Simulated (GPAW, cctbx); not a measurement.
# Sb: deformation density and structure factors from DFT

Aim: compute the bonding part of the density of Sb, find which reflections carry it, and see how it biases an ordinary refinement.

The start was typed in with rough parameters and relaxed. All numbers below are calculated.

## 1. Find the equilibrium geometry

The density hangs on the geometry, so cell and atoms are relaxed first, with the symmetry held. The cutoff is set higher than for the density because stress converges slowly with plane waves.

Settings: GPAW 26.7.0, PBE, 570 eV, 5×5×5 k-points, Fermi–Dirac width 0.05 eV, BFGS to 0.03 eV/Å.

```text
cell
1.0
    -2.190000000    3.793191269    0.000000000
    -4.380000000    0.000000000    0.000000000
    -2.190000000    1.264397090    3.833333333
Sb
2
Direct
0.767000000 0.767000000 0.699000000
0.233000000 0.233000000 0.301000000
```

```console
$ OMP_NUM_THREADS=1 mpirun -n 4 gpaw python run.py > gpaw.log
```

```text
BFGS:    0       -8.860950        0.178307
BFGS:    1       -8.862218        0.143412
BFGS:    2       -8.864062        0.060482
BFGS:    3       -8.864191        0.053332
BFGS:    4       -8.864649        0.013091
cell  4.3882 4.3882 4.5707  61.31 61.31 60.00
volume 63.441 A^3, largest force 0.013 eV/A, largest stress 0.02 GPa
```

After 4 steps the volume has changed by -0.4 % and the energy by -0.004 eV; the largest stress left is 0.02 GPa. It took 18 s on 4 cores of Arm Neoverse V2 (shared host), peak memory 0.77 GiB.

Relaxed structure: R-3m (no. 166), a = 4.3882 Å, b = 4.3882 Å, c = 11.4130 Å, α = 90.00°, β = 90.00°, γ = 120.00°.

```csv
atom,mult.,x,y,z
Sb1,6,0,0,0.2316
```

## 2. Density and charge transfer

X-rays see the whole electron density, so the PAW density is rebuilt with its core regions. Subtracting spherical free atoms from the same code cancels the cores and leaves the deformation density Δρ, the part due to bonding.

Settings: PBE, 450 eV, 5×5×5 k-points, Fermi–Dirac width 0.05 eV; primitive cell of 2 atoms.

```console
$ OMP_NUM_THREADS=1 mpirun -n 4 gpaw python run.py > gpaw.log
```

```text
|iter:   1|       0s |   -8.769066 | +0.49 |       |
|iter:   2|       0s |   -8.781207 | -1.84 | -1.69 |
|iter:   3|       1s |   -8.780157c| -2.63 | -1.72 |
...
|iter:   7|       2s |   -8.782420c| -6.06 | -4.14c|
|iter:   8|       2s |   -8.782420c| -7.04 | -4.65c|
|iter:   9|       2s |   -8.782420c| -7.55c| -5.37c|
```

```text
grid (48, 48, 48)  electrons 102.000  moved by bonding 0.299 e
deformation density beyond 0.5 A of the nuclei: max 0.077, min -0.047 e/A^3
atom        x       y       z   Voronoi charge  moment
Sb1    0.7684  0.7684  0.6947     -0.000       0.00
Sb2    0.2316  0.2316  0.3053     -0.000       0.00
mean inner potential of superposed free atoms 16.582 V
total magnetic moment 0.000 muB
```

Deformation density in a plane through the shortest contact of the Sb atom at the origin, in 0.01 e/Å³ (clipped at ±99); x from -1.6 to 4.5 Å, y from 2.4 down to -2.4 Å:

```text
  4  -2  -2   0  -1  -2  -1   0   0   1   1   1   0  -1   0   0
  1  -1  -2   0   1   1   0   0   0   0   1   1   1   0   0   0
  0   1   3   6   7   3   1   0   0   0   0   1   1   0   0   0
  0   1   3   6   5   2   0   0   0  -1  -1   0   1   0   0   0
  0  -1   0   0  -1  -3  -1   2   2  -1  -1   1   1   0   0   0
  0  -1  -1  -1   .  -2  -1   5   5   0  -1   .  -2   1   1   1
  1   0   2   .   .   .   0   7   7   0   .   .   .   2   0   1
  1   1   1  -2   .  -1   0   5   5  -1  -2   .  -1  -1  -1   0
  0   0   0   1   1  -1  -1   2   2  -1  -3  -1   0   0  -1   0
  0   0   0   1   0  -1  -1   0   0   0   2   5   6   3   1   0
  0   0   0   1   1   0   0   0   0   1   3   7   6   3   1   0
  0   0   0   1   1   1   0   0   0   0   1   1   0  -2  -1   1
  0   0  -1   0   1   1   1   0   0  -1  -2  -1   0  -2  -2   4
```

Atoms in or within 0.15 Å of the plane: Sb (0.0, 0.0), Sb (2.9, 0.0) Å. Dots mark points within about 0.45 Å of a nucleus; large values next to them are atomic features.

Along the shortest contact from the Sb atom at the map's origin, Sb–Sb at 2.93 Å, Δρ is +0.08 e/Å³ at the midpoint: a modest build-up. Point values carry grid noise of about 0.01 e/Å³. The run needed 9 iterations, 4.8 s.

## 3. From the density to structure factors

The Fourier components of Δρ, added to those of the free atoms, give the static X-ray structure factors; the Mott–Bethe relation turns them into the Fourier components V of the potential that fast electrons feel.

```text
static structure factors of the conventional cell: F in electrons, V (Mott-Bethe) in volts
   h  k  l      d  |F| table  |F| free   |F| DFT   change   |V| free  |V| DFT  change %
   0  0  3  3.8043    92.436    92.472    92.558    0.087     4.080    4.050     -0.7
   1  0  1  3.6057    31.047    31.059    31.103    0.044     1.345    1.331     -1.0
   1  0 -2  3.1631   254.278   254.384   254.531    0.147    10.468   10.433     -0.3
   1  0  4  2.2817   213.812   213.850   213.565   -0.285     7.511    7.547      0.5
   1  1  0  2.1941   235.986   236.016   235.772   -0.244     8.113    8.142      0.3
   1  0 -5  1.9568   124.085   124.079   123.897   -0.183     3.998    4.015      0.4
   0  0  6  1.9022   172.378   172.361   171.961   -0.400     5.464    5.499      0.6
   1  1  3  1.9007    76.373    76.366    76.061   -0.304     2.420    2.446      1.1
   2  0 -1  1.8743    25.782    25.779    25.324   -0.455     0.810    0.849      4.8
   2  0  2  1.8028   213.920   213.876   213.544   -0.332     6.571    6.597      0.4
   2  0 -4  1.5815   186.022   185.933   186.399    0.466     5.290    5.262     -0.5
   1  0  7  1.4984   146.959   146.875   146.831   -0.044     4.049    4.051      0.1
   2  0  5  1.4604   109.596   109.529   109.439   -0.090     2.974    2.979      0.2
   1  1  6  1.4372   152.656   152.561   152.697    0.137     4.104    4.097     -0.2
```

The largest X-ray change is +0.47 e on 2 0 -4, 0.3 % of |F|. For electrons V goes as (Z − F)/g², so a change of F counts against Z − F, which is small at low angle and wherever the atoms' terms cancel: |V| of 2 0 -1 moves by +4.8 % (0.81 to 0.85 V) against -1.8 % in |F|. The tabulated Hartree–Fock atoms differ from the free DFT atoms by up to 0.11 e, so the choice of reference atom matters too.

## 4. Which functional?

The same geometry is run with other functionals, to see whether the bonding signal is larger than the spread between approximations. Free atoms are LDA for LDA and PBE otherwise; meta-GGAs and hybrids keep PBE cores. Any other changed setting is in the row's label.

| run | ΔF 2 0 -4 (e) | ΔF 2 0 -1 (e) | ΔF 006 (e) | moved (e) | time |
| --- | --- | --- | --- | --- | --- |
| PBE | +0.466 | -0.455 | -0.400 | 0.299 | 4.8 s |
| LDA | +0.439 | -0.435 | -0.396 | 0.284 | 4.5 s |
| RPBE | +0.492 | -0.462 | -0.397 | 0.312 | 4.8 s |
| r2SCAN | +0.508 | -0.498 | -0.465 | 0.344 | 14 s |
| PBE 650 eV | +0.467 | -0.456 | -0.399 | 0.303 | 6.6 s |
| PBE 3×3×3 | +0.476 | -0.448 | -0.438 | 0.296 | 3.6 s |
| PBE 150 eV (unsound) | -0.086 | -0.517 | -0.793 | 0.473 | 2.7 s |

At the base's settings ΔF(2 0 -4) spans +0.439 to +0.508 e, a spread of 15 % of the PBE value; over the three listed reflections the spread is at most 17 %, so sign and size hold across the functionals. The run marked unsound (cutoff far too low) misses ΔF(2 0 -4) by 0.552 e. Times are from shared hosts.

## 5. Refining ordinary atoms against data with bonding

Routine crystallography fits spherical atoms. To see the bias, intensities are simulated from tabulated atoms plus the DFT change ΔF, so that bonding alone can misfit (2884 reflections of the full sphere, merged to the counts below, to 0.45 Å, 1.5 % proportional noise plus counting noise, assumed isotropic U as listed, Δρ smeared by the mean U) and refined with cctbx over different ranges.

| range | data | R1 | GooF | U Sb1 (true 0.0062) | largest shift (Å) | Δρ max, min (e/Å³) |
| --- | --- | --- | --- | --- | --- | --- |
| all data | 301 | 0.0031 | 0.90 | 0.0062 | 0.0000 | 0.22, -0.31 |
| low resolution, d > 0.84 | 56 | 0.0028 | 1.01 | 0.0061 | 0.0000 | 0.09, -0.16 |
| high order, d < 0.75 | 226 | 0.0034 | 0.87 | 0.0062 | 0.0000 | 0.26, -0.23 |

With all data GooF is 0.90, so at this noise the bonding hardly shows; the top residual peak, near noise level, lies 1.84 Å from Sb and 2.25 Å from Sb. No U is off by more than 3 s.u. at low resolution.

## 6. Answer

Bonding moves 0.30 e in the primitive cell of Sb and changes the structure factors of the conventional cell in the table above by at most 0.47 e (2 0 -4, 0.3 %), and among reflections above 2 % of the strongest by up to 1.8 % (2 0 -1). The shortest bond, Sb–Sb, has Δρ = +0.08 e/Å³ at its midpoint. At the base's settings ΔF(2 0 -4) spans +0.439 to +0.508 e, a spread of 15 % of the PBE value; over the three listed reflections the spread is at most 17 %, so sign and size hold across the functionals. With all data GooF is 0.90, so at this noise the bonding hardly shows. Limits: static density, frozen cores, no spin–orbit coupling.

[Outputs are excerpts: Python notices, other lines and further rows are left out; steps that failed or that the build refused (PBEsol, TPSS) are not shown.]

[Logs are printed without paths, hosts, clocks, repeated set-up lines and the standing remarks that a program may print on its own settings, such as how far it seeks lower states.]
